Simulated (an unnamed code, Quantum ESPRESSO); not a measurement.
**BP [001], zinc blende: pulling along c**

The c axis is held at a set length while the cell relaxes sideways. How do the lateral strain and the stress follow? The strained cell has c along the load; unstrained it is a = 3.1961 Å, b = 3.1961 Å, c = 4.5200 Å, α = 90.00°, β = 90.00°, γ = 90.00°, with 4 atoms.

Calculated with the unnamed code, PBEsol, PAW files of the set soft_1, cutoff 600 eV, Fermi–Dirac smearing 0.02 eV, k-mesh 9×9×6, no spin polarisation, no spin-orbit coupling.

Relaxed positions at 0 %:

```csv
atom,x,y,z
P,0.5000,0.0000,0.7500
P,0.0000,0.5000,0.2500
B,0.0000,0.0000,0.0000
B,0.5000,0.5000,0.5000
```

| ε_c (%) | a (Å) | c (Å) | ε_a (%) | σ (GPa, tension positive) |
| --- | --- | --- | --- | --- |
| −3 | 3.2163 | 4.3844 | 0.631 | −9.36 |
| −2 | 3.2092 | 4.4296 | 0.410 | −6.27 |
| −1 | 3.2025 | 4.4748 | 0.201 | −3.14 |
| 0 | 3.1962 | 4.5200 | 0.004 | 0.00 |
| 1 | 3.1904 | 4.5652 | −0.177 | 3.17 |
| 3 | 3.1799 | 4.6556 | −0.507 | 9.51 |

**Question.** Fit both responses and give the free strain and the stress at +2 %, a row left out above.

Least squares with y = y0 + y1 ε + y2 ε² (ε in %) gives ε_a = 0.005 + (−0.1896) ε + (0.0063) ε² and σ = 0.00 + (3.147) ε + (0.008) ε² GPa. The linear terms put the ratio of free to applied strain at −0.190 and the Young modulus at 315 GPa.

At +2 % the free strain comes out as −0.349 %. The run itself gives −0.348 %, so the estimate misses by 0.001 %, a rounding's worth.

The stress comes out as 6.33 GPa. The run itself gives 6.34 GPa, so the estimate misses by 0.01 GPa, a rounding's worth.

Along a cube axis ν = C12/(C11 + C12) and Y = (C11 − C12)(C11 + 2C12)/(C11 + C12), so C11 = Y(1 − ν)/[(1 + ν)(1 − 2ν)] = 345 GPa and C12 = 81 GPa.

The same fit over all rows at other levels or in other programs gives the strain ratio = −0.189 with PBEsol (Quantum ESPRESSO, GBRV).

Measured cost of this study's runs, whether or not they are used above (PBEsol, BP), on shared hosts:

| program | run | atoms | k-mesh | cutoff | hardware | runs | wall time |
| --- | --- | --- | --- | --- | --- | --- | --- |
| unnamed code | cell relaxation | 2 | 10×10×10 | 600 eV | 4 threads of Arm Neoverse V2 | 1 | 1.7 s |
| unnamed code | cell relaxation and bands | 4 | 9×9×6 | 600 eV | 4 threads of Arm Neoverse V2 | 7 | 6.5 to 9.3 s each |

[Logs are printed without paths, hosts, clocks, repeated set-up lines and the standing remarks that a program may print on its own settings, such as how far it seeks lower states.]

[This study's Quantum ESPRESSO runs used version 7.5.]
